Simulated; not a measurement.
# Random alloy of the tetragonal HfO2 with Si on Hf sites line, x = 0.125 (96 atoms): from LDA to hybrid functionals

Wanted: a ladder of functionals for random alloy of the tetragonal HfO2 with Si on Hf sites line, x = 0.125 (96 atoms) at one geometry.

Main program and level: unnamed code; Kohn-Sham DFT, PBE, PAW (set soft_2), plane waves.

Most raw output is cut from this account.

## 1. The structure

The cell holds 96 atoms: 28 Hf, 64 O and 4 Si. Its edges and angles: a = 10.065 Å, b = 10.065 Å, c = 10.368 Å, α = 90.0°, β = 90.0°, γ = 90.0°. It derives from HfO2 (tetragonal HfO2 with Si on Hf sites) and SiO2, repeated 2×2×2. Tetragonal HfO2 with Si on Hf sites: 96 atoms, 4 of 32 Hf sites given to Si at random, cell and internal coordinates interpolated linearly between the end members (Vegard's rule); not relaxed, displaced by a Gaussian of 0.02 Å. Lattice constants are starting values near those of PBE.

What the set-up can't give: The host structure and its lattice constant were typed by rule, without a check against the phase diagram. Only the Γ point is sampled, in a cell whose shortest periodic width is 10 Å. Spin–orbit coupling is left out, which matters for the levels of the heavy elements.

## 2. Plane-wave single point

The first run fixes the reference, at a cutoff of 420 eV.

The input, input.yaml:

```yaml
crystal:
  lattice:
    - [10.06521, 0.0, 0.0]
    - [0.0, 10.06521, 0.0]
    - [0.0, 0.0, 10.36848]
  atoms:
    - { symbol: Hf, position: [0.25323, 0.37378, 0.12398] }
    - { symbol: Hf, position: [0.24787, 0.12672, 0.37056] }
    - { symbol: O, position: [0.12847, 0.99849, 0.02562] }
    - { symbol: O, position: [0.1245, 0.00291, 0.27103] }
    - { symbol: O, position: [0.37436, 0.99924, 0.47719] }
    - { symbol: O, position: [0.37281, 0.99966, 0.22331] }
    - { symbol: Hf, position: [8.0e-05, 0.12616, 0.12288] }
    - { symbol: Hf, position: [0.00227, 0.37679, 0.37597] }
    - { symbol: O, position: [0.37679, 0.24864, 0.02476] }
    - { symbol: O, position: [0.37314, 0.24947, 0.27602] }
    - { symbol: O, position: [0.12363, 0.24921, 0.47367] }
    - { symbol: O, position: [0.12332, 0.24867, 0.22498] }
    - { symbol: Hf, position: [0.24778, 0.37547, 0.6282] }
    - { symbol: Hf, position: [0.25147, 0.12462, 0.87329] }
    - { symbol: O, position: [0.12352, 0.00336, 0.5251] }
    - { symbol: O, position: [0.12373, 0.00038, 0.77905] }
    - { symbol: O, position: [0.37524, 0.00123, 0.97558] }
    - { symbol: O, position: [0.3743, 0.99773, 0.72433] }
    - { symbol: Hf, position: [0.99958, 0.12617, 0.62662] }
    - { symbol: Hf, position: [0.00185, 0.37557, 0.87671] }
    - { symbol: O, position: [0.3735, 0.25249, 0.52599] }
    - { symbol: O, position: [0.37441, 0.25097, 0.77485] }
    - { symbol: O, position: [0.12725, 0.25302, 0.97922] }
    - { symbol: O, position: [0.12223, 0.24713, 0.72403] }
    - { symbol: Hf, position: [0.25032, 0.87674, 0.12561] }
    - { symbol: Hf, position: [0.24598, 0.62439, 0.3766] }
    - { symbol: O, position: [0.12546, 0.50151, 0.02457] }
    - { symbol: O, position: [0.1246, 0.50037, 0.27579] }
    - { symbol: O, position: [0.37539, 0.50024, 0.47371] }
    - { symbol: O, position: [0.37575, 0.50024, 0.22718] }
    - { symbol: Si, position: [0.00238, 0.62537, 0.12428] }
    - { symbol: Hf, position: [0.99873, 0.87584, 0.37515] }
    - { symbol: O, position: [0.37432, 0.75009, 0.0238] }
    - { symbol: O, position: [0.37639, 0.74911, 0.27736] }
    - { symbol: O, position: [0.1258, 0.75118, 0.47289] }
    - { symbol: O, position: [0.12534, 0.75147, 0.22316] }
    - { symbol: Hf, position: [0.24947, 0.87506, 0.62235] }
    - { symbol: Hf, position: [0.25063, 0.62668, 0.87334] }
    - { symbol: O, position: [0.1257, 0.49739, 0.52493] }
    - { symbol: O, position: [0.12179, 0.50223, 0.77579] }
    - { symbol: O, position: [0.37495, 0.49846, 0.97746] }
    - { symbol: O, position: [0.37891, 0.49631, 0.72738] }
    - { symbol: Si, position: [0.00323, 0.62567, 0.62269] }
    - { symbol: Hf, position: [0.00172, 0.87464, 0.87384] }
    - { symbol: O, position: [0.37256, 0.75109, 0.52653] }
    - { symbol: O, position: [0.37376, 0.75103, 0.77279] }
    - { symbol: O, position: [0.12659, 0.75009, 0.97464] }
    - { symbol: O, position: [0.1248, 0.75173, 0.72645] }
    - { symbol: Hf, position: [0.75105, 0.37527, 0.12515] }
    - { symbol: Hf, position: [0.75123, 0.12546, 0.37632] }
    - { symbol: O, position: [0.62438, 0.99516, 0.027] }
    - { symbol: O, position: [0.62935, 0.00088, 0.27481] }
    - { symbol: O, position: [0.87473, 0.99976, 0.47503] }
    - { symbol: O, position: [0.87277, 0.99897, 0.22308] }
    - { symbol: Hf, position: [0.50049, 0.12441, 0.12596] }
    - { symbol: Hf, position: [0.49965, 0.37696, 0.37541] }
    - { symbol: O, position: [0.87935, 0.24623, 0.02375] }
    - { symbol: O, position: [0.87679, 0.25502, 0.27452] }
    - { symbol: O, position: [0.62509, 0.24955, 0.47757] }
    - { symbol: O, position: [0.62443, 0.25135, 0.22438] }
    - { symbol: Hf, position: [0.74747, 0.37562, 0.62597] }
    - { symbol: Si, position: [0.75257, 0.12478, 0.87381] }
    - { symbol: O, position: [0.62612, 0.00048, 0.52554] }
    - { symbol: O, position: [0.62485, 0.00231, 0.77571] }
    - { symbol: O, position: [0.87878, 0.00221, 0.97627] }
    - { symbol: O, position: [0.87177, 0.0012, 0.72581] }
    - { symbol: Hf, position: [0.50161, 0.12708, 0.62423] }
    - { symbol: Si, position: [0.50164, 0.37388, 0.87877] }
    - { symbol: O, position: [0.87235, 0.2465, 0.52182] }
    - { symbol: O, position: [0.87323, 0.24778, 0.77877] }
    - { symbol: O, position: [0.62435, 0.24733, 0.97715] }
    - { symbol: O, position: [0.62383, 0.24754, 0.72669] }
    - { symbol: Hf, position: [0.75124, 0.87414, 0.12772] }
    - { symbol: Hf, position: [0.75026, 0.62821, 0.37597] }
    - { symbol: O, position: [0.6281, 0.50022, 0.02265] }
    - { symbol: O, position: [0.62987, 0.49892, 0.27462] }
    - { symbol: O, position: [0.87361, 0.4996, 0.47547] }
    - { symbol: O, position: [0.8754, 0.50131, 0.22846] }
    [... 12 atom lines left out ...]
    - { symbol: Hf, position: [0.50166, 0.62807, 0.62646] }
    - { symbol: Hf, position: [0.50176, 0.87326, 0.87333] }
    - { symbol: O, position: [0.87214, 0.75245, 0.52451] }
    - { symbol: O, position: [0.87778, 0.74845, 0.77416] }
    - { symbol: O, position: [0.62519, 0.75183, 0.97512] }
    - { symbol: O, position: [0.62542, 0.75003, 0.72534] }
kpoints:
  mp_grid: { grid: [1, 1, 1] }
hamiltonian:
  xc: pbe
scf:
  occupations: { method: fixed }
output:
  forces: true
  stress: true
  populations: true
  dos:
    method: { smearing: { sigma: 0.08 } }
    de: 0.1
    projected: { site_lists: { Hf: [Hf], O: [O], Si: [Si] } }
  eigenvalues: true
  write_density: true
  write_potential: true
  volumetric_format: npy
```

On the command line:

```
$ dft run input.yaml --threads 4 --pin off --max-ram 8192MiB --backend cpu --events-out ev --progress --plain --runs-dir out
```

Run time: 14 s. Hardware: 4 threads of AMD EPYC 9B45 (Zen 5), shared host; peak memory 2.1 GiB; 52 s of CPU time.

Numbers from this run:

```
free energy                                      : -479197.3632 eV
free energy per atom                             : -4991.6392 eV/atom
SCF cycles                                       : 11
pressure                                         : 2.511 GPa
r.m.s. force component                           : 0.7804 eV/Å
longest force                                    : 3.513 eV/Å
Fermi energy                                     : 14.13 eV
gap (highest filled to lowest empty level) : 2.236 eV
spilling of the projection                       : 0.002828
```

The r.m.s. force component of 0.78 eV/Å and the pressure of 2.5 GPa set the scale for the differences below.

## 3. Functional HSE06

HSE06 mixes in a quarter of exact exchange at short range, which counters self-interaction, at a higher cost.

This step: Kohn-Sham DFT, HSE06, PAW (set soft_2), plane waves.

input.yaml, as its differences from that of step 2:

```diff
@@ -10,3 +10,3 @@
 hamiltonian:
-  xc: pbe
+  xc: hse06
 scf:
@@ -22,4 +22 @@
   eigenvalues: true
-  write_density: true
-  write_potential: true
-  volumetric_format: npy
```

Wall time 4.1 min (4 threads); peak memory 5.4 GiB; 15 min of CPU time.

The program notes that the exchange threshold is loose for the stress and the SCF threshold is loose for the stress.

Forces differ from the reference by 95 meV/Å r.m.s., 12 % of their size; the pressure by -6.7 GPa and the gap by +1.4 eV. It took 4.1 min and 25 cycles; the reference's time can't be set against it, since the two runs asked for unlike analyses.

Numbers from this run:

| Item | Value |
| --- | --- |
| free energy | -479201.0912 eV |
| free energy per atom | -4991.6780 eV/atom |
| SCF cycles | 25 |
| pressure | -4.183 GPa |
| r.m.s. force component | 0.8679 eV/Å |
| longest force | 3.941 eV/Å |
| Fermi energy | 13.06 eV |
| gap (highest filled to lowest empty level) | 3.636 eV |
| spilling of the projection | 0.003171 |

Length of the force by element:

```csv
element,coordination,atoms,mean length of the force (eV/Å),spread,least,most
Hf,all,28,0.849,0.331,0.345,1.61
O,all,64,1.25,1.19,0.093,3.94
Si,all,4,0.689,0.236,0.353,1.02
```

Löwdin charges by element (they lack the spilled electrons, 0.037 e an atom on average):

```csv
element,coordination,atoms,mean charge (e),spread,least,most
Hf,all,28,1.58,0.0082,1.57,1.60
O,all,64,-0.728,0.0106,-0.752,-0.689
Si,all,4,1.49,0.0078,1.48,1.50
```

Density of states as counts of states in windows of 1 eV (from the Fermi level), total and the larger projections:

```csv
from (eV),to (eV),total,O p,Hf d
-10,-8,0.0,0.0,0.0
-8,-7,5.1,2.8,0.4
-7,-6,3.7,2.1,0.3
-6,-5,30.8,21.6,5.8
-5,-4,69.5,51.5,14.0
-4,-3,63.7,50.3,8.1
-3,-2,74.8,63.8,6.9
-2,-1,57.6,51.1,4.1
-1,0,77.3,71.5,3.8
0,1,1.4,1.3,0.0
1,3,0.0,0.0,0.0
3,4,4.0,1.3,0.6
4,5,4.0,1.5,0.5
```

The curve was stored every 0.100 eV, coarse against its broadening of 0.08 eV, so these counts are rough.

With fixed occupations the program's Fermi level is the highest filled level; weight inside the gap is the broadening of levels at its edges.

Between -26 and -10 eV lie 520 more states.

The stored curve holds about 904 of the 1128 electrons; the rest, give or take the few that broadening carries across the Fermi level, lie in deeper levels below its range.

The levels nearest the highest filled one (over half full), pooled over k-points and spins:

```csv
level less the highest filled one (eV),occupation
-0.112,2
-0.0902,2
-0.0694,2
-0.0559,2
-0.0124,2
0,2
3.64,0
3.81,0
4.51,0
4.57,0
6.49,0
6.56,0
```

## 4. Functional r2SCAN (500 eV)

The meta-GGA r2SCAN uses the kinetic energy density as well as the density and its gradient. Besides, the cutoff goes from 420 to 500 eV.

This step: Kohn-Sham DFT, r2SCAN, PAW (set soft_2), plane waves.

input.yaml, as its differences from that of step 3:

```diff
@@ -10,3 +10,3 @@
 hamiltonian:
-  xc: hse06
+  xc: r2scan
 scf:
```

The job ended after 23 s (4 threads; peak memory 3.7 GiB; 86 s of CPU time).

Forces differ from the reference by 65 meV/Å r.m.s., 8.3 % of their size; the pressure by -6.1 GPa and the gap by +0.50 eV. It took 23 s and 10 cycles; the reference's time can't be set against it, since the two runs asked for unlike analyses.

## 5. Functional LDA

LDA has no gradient correction and tends to overbind.

This step: Kohn-Sham DFT, LDA, PAW (set soft_2), plane waves.

input.yaml, as its differences from that of step 4:

```diff
@@ -10,3 +10,3 @@
 hamiltonian:
-  xc: r2scan
+  xc: lda
 scf:
```

Wall time 11 s (4 threads); peak memory 2 GiB.

Forces differ from the reference by 86 meV/Å r.m.s., 11 % of their size; the pressure by -14 GPa and the gap by -0.093 eV.

## 6. Functional PBEsol

PBEsol restores the gradient expansion of exchange for slowly varying densities and usually gives shorter bonds in solids than PBE.

This step: Kohn-Sham DFT, PBEsol, PAW (set soft_2), plane waves.

input.yaml, as its differences from that of step 5:

```diff
@@ -10,3 +10,3 @@
 hamiltonian:
-  xc: lda
+  xc: pbesol
 scf:
```

Elapsed: 12 s, on 4 threads; peak memory 2.1 GiB; 43 s of CPU time.

Forces differ from the reference by 42 meV/Å r.m.s., 5.3 % of their size; the pressure by -7.6 GPa and the gap by -0.032 eV.

## 7. What each setting buys

Each row is set against the plane-wave reference (Kohn-Sham DFT, PBE, PAW (set soft_2), plane waves; r.m.s. force component 0.780 eV/Å). Times are for 4 threads of AMD EPYC 9B45 (Zen 5), shared host. The reference's time includes grids, which some other runs skip.

```csv
run,"Δ force, r.m.s. (meV/Å)",share of r.m.s. force (%),Δ pressure (GPa),Δ gap (eV),cycles,time,host memory (GiB)
reference,-,-,-,-,11,14 s,2.1
functional HSE06,95.3,12.2,-6.69,1.40,25,4.1 min,5.4
functional r2SCAN (500 eV),64.8,8.30,-6.10,0.499,10,23 s,3.7
functional LDA,85.6,11.0,-13.9,-0.0931,10,11 s,2.0
functional PBEsol,41.7,5.34,-7.62,-0.0315,10,12 s,2.1
```

## 8. What the reference run shows

With the settings judged, the reference run is read for its physics.

Length of the force by element:

```csv
element,coordination,atoms,mean length of the force (eV/Å),spread,least,most
Hf,all,28,0.805,0.316,0.342,1.53
O,all,64,1.14,1.04,0.0898,3.51
Si,all,4,0.616,0.215,0.314,0.920
```

Löwdin charges by element (they lack the spilled electrons, 0.033 e an atom on average):

```csv
element,coordination,atoms,mean charge (e),spread,least,most
Hf,all,28,1.44,0.0072,1.43,1.46
O,all,64,-0.666,0.0078,-0.689,-0.642
Si,all,4,1.38,0.0087,1.37,1.39
```

States in the cell by windows of 1 eV, zero at the Fermi level; the larger projections on atomic orbitals stand beside the total:

```csv
from (eV),to (eV),total,O p,Hf d,Hf f,O s
-18,-17,25.3,0.2,1.9,0.1,18.3
-17,-16,84.7,0.3,9.7,0.4,68.5
-16,-15,16.0,0.1,1.3,0.2,13.9
-15,-11,0.0,0.0,0.0,0.0,0.0
-11,-10,334.1,1.2,0.2,332.2,0.3
-10,-9,57.9,0.2,0.0,57.5,0.1
-9,-8,0.0,0.0,0.0,0.0,0.0
-8,-7,4.0,2.0,0.3,0.0,0.1
-7,-6,4.0,2.0,0.2,0.0,0.3
-6,-5,14.8,9.8,3.0,0.0,0.1
-5,-4,60.9,43.7,13.0,0.2,0.3
-4,-3,72.7,54.9,12.1,0.3,1.2
-3,-2,80.8,67.0,8.7,0.3,1.2
-2,-1,62.6,55.1,4.6,0.3,0.9
-1,0,81.1,74.0,4.9,0.3,0.3
0,1,3.1,3.0,0.1,0.0,0.0
1,2,0.0,0.0,0.0,0.0,0.0
2,3,4.9,1.9,0.7,0.0,0.3
3,4,3.1,1.3,0.3,0.0,0.1
4,5,4.3,0.4,3.5,0.0,0.0
```

The curve was stored every 0.100 eV, coarse against its broadening of 0.08 eV, so these counts are rough.

With fixed occupations the program's Fermi level is the highest filled level; weight inside the gap is the broadening of levels at its edges.

Between -26 and -18 eV lie 2 more states.

The stored curve holds about 904 of the 1128 electrons; the rest, give or take the few that broadening carries across the Fermi level, lie in deeper levels below its range.

The levels nearest the highest filled one (over half full), pooled over k-points and spins:

```csv
level less the highest filled one (eV),occupation
-0.0933,2
-0.08,2
-0.0652,2
-0.0472,2
-0.0124,2
0,2
2.24,0
2.39,0
3.01,0
3.07,0
4.78,0
4.88,0
```

Valence density in the ac plane at fractional y = 0.124, with atoms of Hf and Si within 0.2 Å of it. It is the smooth field of the valence electrons, not physical close to the nuclei.

Values in e/Å³, 13 rows by 16 columns, each cell a mean:
```
 0  0  0  2  3  1  0  0  0  0  0  0  0  0  0  0
 0  0  1 14 21  3  0  0  0  0  0  0  0  0  0  0
 0  0  0  2  4  1  0  0  0  0  0  0  0  0  0  0
 1  0  0  0  0  0  0  1  1  0  0  0  0  0  0  1
19  2  0  0  0  0  1 12 19  2  0  0  0  0  1 13
 7  1  0  0  0  0  0  5  8  1  0  0  0  0  0  5
 0  0  0  0  0  0  0  0  0  0  0  0  0  0  0  0
 0  0  1  9 12  1  0  0  0  0  1  9 14  2  0  0
 0  0  1 11 14  2  0  0  0  0  0  9 13  2  0  0
 0  0  0  0  0  0  0  0  0  0  0  0  0  0  0  0
 7  1  0  0  0  0  0  5  8  1  0  0  0  0  0  5
19  2  0  0  0  0  1 12 19  2  0  0  0  0  1 13
 1  0  0  0  0  0  0  1  1  0  0  0  0  0  0  1
```
Columns run along a (10.1 Å), rows up along c (10.4 Å). Atoms in or near the plane, at fractional coordinates: Hf at (0.25, 0.37), Hf at (0.00, 0.12), Hf at (0.25, 0.87), Hf at (0.00, 0.63), Hf at (0.75, 0.38), Hf at (0.50, 0.13), Si at (0.75, 0.87), Hf at (0.50, 0.62).

Electrostatic potential energy in the ac plane at fractional y = 0.124, with atoms of Hf and Si within 0.2 Å of it. With pseudopotentials it is smooth inside the atoms' cores, unlike the true potential.

Values in eV, 13 rows by 16 columns, each cell a mean:
```
 17  18  12  -4  -9   7  17  18  18  19  15   1  -4  11  18  18
 19  17   3 -23 -23  -9  15  19  19  19   9 -23 -26  -4  17  19
 18  18  12  -6 -11   6  17  18  18  19  15   0  -6  11  18  18
 -1  11  17  16  16  17  14   4   0  12  18  18  18  18  14   2
-23  -7  15  19  19  17   4 -22 -23  -8  15  19  19  17   3 -23
-17   3  16  19  19  18   9 -13 -18   1  16  18  18  18   9 -13
 14  17  16  11  10  15  17  14  13  16  16  10   8  14  17  14
 19  17   5 -19 -21  -1  16  19  19  17   6 -20 -22  -4  15  19
 19  17   4 -21 -22  -3  16  19  19  17   6 -19 -22  -4  15  19
 14  17  16   8   6  14  17  14  13  16  16  10   8  15  17  14
-16   3  16  18  18  18   8 -14 -18   1  16  19  19  18   9 -13
-23  -7  15  19  19  17   3 -22 -23  -7  15  19  19  17   3 -22
 -1  11  17  17  16  17  15   4   0  12  18  18  18  18  15   2
```
Columns run along a (10.1 Å; values clipped at the 3rd and 97th percentile), rows up along c (10.4 Å). Atoms in or near the plane, at fractional coordinates: Hf at (0.25, 0.37), Hf at (0.00, 0.12), Hf at (0.25, 0.87), Hf at (0.00, 0.63), Hf at (0.75, 0.38), Hf at (0.50, 0.13), Si at (0.75, 0.87), Hf at (0.50, 0.62).

Mean Löwdin charges: Hf +1.44, O -0.67, Si +1.38 e.

## 9. Distances and neighbours

Bonds and neighbours are counted at the geometry of the runs.

Density 9.70 g/cm³, 10.94 Å³ an atom.

Pair distribution functions g(r), in bins of 0.2 Å:

```csv
r (Å),total,O-O,O-Hf,O-Si,Hf-Hf,Hf-Si,Si-Si
1.90,0.07,0.00,0.12,0.42,0.00,0.00,0.00
2.10,2.67,0.00,6.01,5.75,0.00,0.00,0.00
2.30,1.91,0.00,4.29,4.41,0.00,0.00,0.00
2.50,2.24,4.67,0.40,0.28,0.00,0.00,0.00
2.70,0.55,1.25,0.00,0.00,0.00,0.00,0.00
2.90,0.00,0.00,0.00,0.00,0.00,0.00,0.00
3.10,0.00,0.00,0.00,0.00,0.00,0.00,0.00
3.30,1.09,2.45,0.00,0.00,0.00,0.00,0.00
3.50,1.55,1.93,0.00,0.00,5.92,7.30,4.09
3.70,0.71,0.12,0.00,0.00,6.05,5.95,0.00
3.90,0.44,0.94,0.04,0.10,0.00,0.00,0.00
4.10,2.37,0.69,4.64,4.58,0.00,0.00,0.00
4.30,1.85,1.28,2.87,2.86,0.00,0.00,0.00
4.50,1.20,1.42,1.28,1.28,0.00,0.00,0.00
4.70,0.00,0.00,0.00,0.00,0.00,0.00,0.00
4.90,0.07,0.12,0.00,0.00,0.17,0.15,0.00
5.10,0.85,1.28,0.00,0.00,2.52,2.49,1.95
5.30,1.08,1.05,1.32,1.20,0.35,0.27,1.92
5.50,0.99,0.05,2.17,2.29,0.00,0.00,0.00
5.70,2.15,3.21,1.62,1.59,0.00,0.00,0.00
5.90,0.36,0.80,0.01,0.05,0.00,0.00,0.00
6.10,0.67,0.76,0.00,0.00,2.91,3.04,5.50
6.30,1.49,2.06,0.01,0.04,5.24,4.65,5.40
6.50,1.83,1.08,3.02,3.17,0.00,0.00,0.00
6.70,0.52,0.00,1.19,1.02,0.00,0.00,0.00
6.90,0.24,0.00,0.54,0.51,0.00,0.00,0.00
7.10,0.47,0.68,0.04,0.07,1.36,1.40,0.00
7.30,1.80,1.81,1.82,1.77,1.61,2.07,0.00
```

Local excerpt of 11 atoms (numbers count through the whole input) about O39, which bears the longest force; x, y, z are measured from there.

```csv
atom,x,y,z,distance (Å),Löwdin charge (e),Fx,Fy,Fz (eV/Å)
O39,0.00,0.00,0.00,0.00,-0.65,-2.04,2.53,1.34
Hf13,1.23,-1.23,1.07,2.04,1.44,1.05,-0.12,0.18
Si43,-1.23,1.29,1.01,2.05,1.37,-0.78,-0.07,0.48
Hf8,-1.24,-1.21,-1.54,2.32,1.43,-0.76,0.10,-0.18
Hf26,1.21,1.28,-1.54,2.34,1.43,0.63,-0.15,-0.50
O11,-0.02,-2.50,-0.53,2.55,-0.67,0.20,0.20,0.27
O29,2.51,0.03,-0.53,2.57,-0.67,-0.31,0.31,0.26
O28,-0.01,0.03,-2.58,2.58,-0.66,0.17,0.20,-0.28
O77,-2.54,0.02,-0.51,2.59,-0.67,0.32,0.14,0.12
O40,-0.04,0.05,2.60,2.60,-0.67,0.42,-0.01,-0.37
O35,0.00,2.55,-0.54,2.61,-0.66,-0.48,-0.02,0.54
```

## 10. What came out

```yaml
free_energy_per_atom: -4991.6392 eV/atom
density: 9.697 g/cm³
pressure: 2.511 GPa
r_m_s_force_component: 0.7804 eV/Å
spacing_of_highest_filled_and_lowest_empty_level: 2.236 eV
wall_time_of_the_5_dft_runs: 5 min
```

What this shows: In order of size, the gap is 2.14 eV (LDA), 2.20 eV (PBEsol), 2.24 eV (PBE), 2.73 eV (r2SCAN) and 3.64 eV (HSE06). Among the changes of functional, dispersion, potentials or spin set against this reference, functional HSE06 moves the forces most, by 95 meV/Å r.m.s. (12 %). The gap changes by +1.40 eV with HSE06.

Between filled and empty levels lie 2.24 eV at Γ alone; the mesh holds the band edges only if they fold onto it, so the gap at this level can be narrower or closed.

Caveats: The geometry was built by rule, was displaced at random and isn't relaxed at this level: its force components are 0.78 eV/Å r.m.s. The pressure of 2.5 GPa belongs to a cell and atoms that aren't relaxed at this level.

[Logs are printed without paths, hosts, clocks, repeated set-up lines and the standing remarks that a program may print on its own settings, such as how far it seeks lower states.]

[Hosts, paths, dates, database ids (printed as entryN), source tags and the programs' standing remarks are cut or masked in the printed files.]
